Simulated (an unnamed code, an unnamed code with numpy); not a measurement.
# Al3Ga5N8 (alloy, x = 0.625, one random ordering in a cell of 16 atoms, cell built by hand): Seebeck coefficient, 900 K against p-type doping, fitted and tested on a withheld row

The structure was built from a prototype and need not be the compound's stable phase.

System: Al3Ga5N8 (alloy, x = 0.625, one random ordering in a cell of 16 atoms, cell built by hand), 5 Ga, 3 Al and 8 N in the cell, space group I-4m2. Cell as run: a = 6.291, b = 6.291, c = 6.291 Å, angles 119.9, 119.9, 90.1°, 16 atoms.

Method: DFT r2SCAN, scalar-relativistic, plane waves, PAW; PAW set soft_1 (unnamed code). Settings shared by all rows: cutoff 600 eV. Semilocal functionals usually give gaps that are too small, and light masses that are too light along with them. Spin–orbit coupling is left out, which can shift and split bands of the heavier elements.

Boltzmann transport in rigid bands with a constant relaxation time, without phonon drag. Mean of the diagonal.

The table, with one value held back:

```tsv
p-type doping (cm⁻³)	Seebeck coefficient, 900 K (μV/K)
1.000e17	996.4
1.000e18	798.0
3.000e18	?
1.000e19	599.6
3.000e19	505.1
1.000e20	401.6
3.000e20	307.9
1.000e21	207.2
```

Q: Choose a law, fit it, and give the withheld Seebeck coefficient, 900 K (p-type doping = 3.000e18 cm⁻³).

**Law.** For a non-degenerate semiconductor the Seebeck coefficient moves by (k/e) ln 10 = 198 μV/K for each decade of carriers, a straight line in log10 n. Only rows with |S| over 200 μV/K (a picked bound, near the onset of degeneracy) and past any maximum of |S| are used. In symbols, S = c0 + c1 log10 n, with Seebeck coefficient, 900 K in μV/K.

**Fit.** Least squares on 7 rows: the means are 19.2791 for log10 n and 545.114 for the value; the sums about the means are Sxx = 11.8636 and Sxy = -2344.25. So c1 = Sxy/Sxx = -197.6 and c0 = 545.114 − c1 × 19.2791 = 4354.68.

```tsv
p-type doping (cm⁻³)	log10 n	computed	fit	computed − fit
1.000e17	17	996.4	995.48	0.92
1.000e18	18	798.0	797.88	0.12
1.000e19	19	599.6	600.28	-0.68
3.000e19	19.477	505.1	506.02	-0.92
1.000e20	20	401.6	402.68	-1.08
3.000e20	20.477	307.9	308.42	-0.52
1.000e21	21	207.2	205.08	2.12
```

The slope is -198 μV/K a decade, 100 % of the non-degenerate 198.

**Prediction.** At p-type doping = 3.000e18 cm⁻³, log10 n = 18.477, so the law predicts 703.62 μV/K. The computed value is 703.4 μV/K, 0.22 below the prediction (under 0.1 % of it). The row lies between fitted rows, so this is an interpolation. The miss is smaller than the rms residual of the fit, 1.08.

Measured cost of this study's runs, whether or not they are used above (unnamed code, r2SCAN, Al3Ga5N8, 16 atoms, k-mesh 4×4×4, cutoff 600 eV), all on 4 threads of Intel Xeon at 2.50GHz (Skylake/Cascade Lake), shared host:

| run | dense mesh | runs | wall time |
| --- | --- | --- | --- |
| SCF | – | 1 | 34 s |
| cell relaxation | – | 3 | 88 s to 2.7 min each |
| SCF, dense-mesh levels and bands, from a saved state | 8×8×8 | 1 | 2.1 min |
| SCF and states at listed k-points, from a saved state | – | 1 | 2.3 min |

Each time is that of one step. Some steps read the files of earlier runs, which need not all be listed here.

[Launcher and loader lines and one remark on files are left out of these logs.]

[Logs are printed without paths, hosts, clocks, repeated set-up lines and the standing remarks that a program may print on its own settings, such as how far it seeks lower states.]

[Hosts, paths, dates, database ids (printed as entryN), source tags and the programs' standing remarks are cut or masked in the printed files.]
